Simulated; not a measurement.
# Calculated records

```
ScAlSi in the AlB2 type: phonon-mediated transition temperature
1.0
     4.11844    0.00000    0.00000
    -2.05922    3.56668    0.00000
     0.00000    0.00000    3.65133
Sc Al Si
1 1 1
Direct
  0.00000 0.00000 0.00000
  0.33333 0.66667 0.50000
  0.66667 0.33333 0.50000
# method: DFT PBE, scalar-relativistic, plane waves, PAW; PAW set soft_1
# program: unnamed code
# settings of one run: cutoff 420 eV, 9×9×9 k-mesh, Methfessel-Paxton occupations, smearing width 0.2 eV, 12×12×12 scattering mesh, 3×3×3 q-mesh, PAW set soft 1
# cost: 9 runs, 14 min in all on 4 threads of Arm Neoverse V1, shared host (the runs of this entry)
# notes: The structure was built from a prototype and need not be the compound’s stable phase. The program’s warnings: eigensolver not converged and phonon interpolation lacks quadrupole term. The resistivity is not converged: the component that moves most changes by 76 % between the two finest meshes at 300 K. The structure is a hand-built model. By the run’s own test λ is not converged in the fine mesh: it moves by 12 % between the two finest, and by up to 49 % in the other runs. The run’s transport test calls it not converged in the mesh; ρ(300 K) moves by 76 % in the component that moves most. [rest of the remark cut]
# meshes: q 3×3×3, k 9×9×9, scattering 12×12×12
# coupling constant λ: 0.144
# log mean phonon energy ħω_log: 20.9 meV
```

[Logs are printed without paths, hosts, clocks, repeated set-up lines and the standing remarks that a program may print on its own settings, such as how far it seeks lower states.]

[Hosts, paths, dates, database ids (printed as entryN), source tags and the programs' standing remarks are cut or masked in the printed files.]
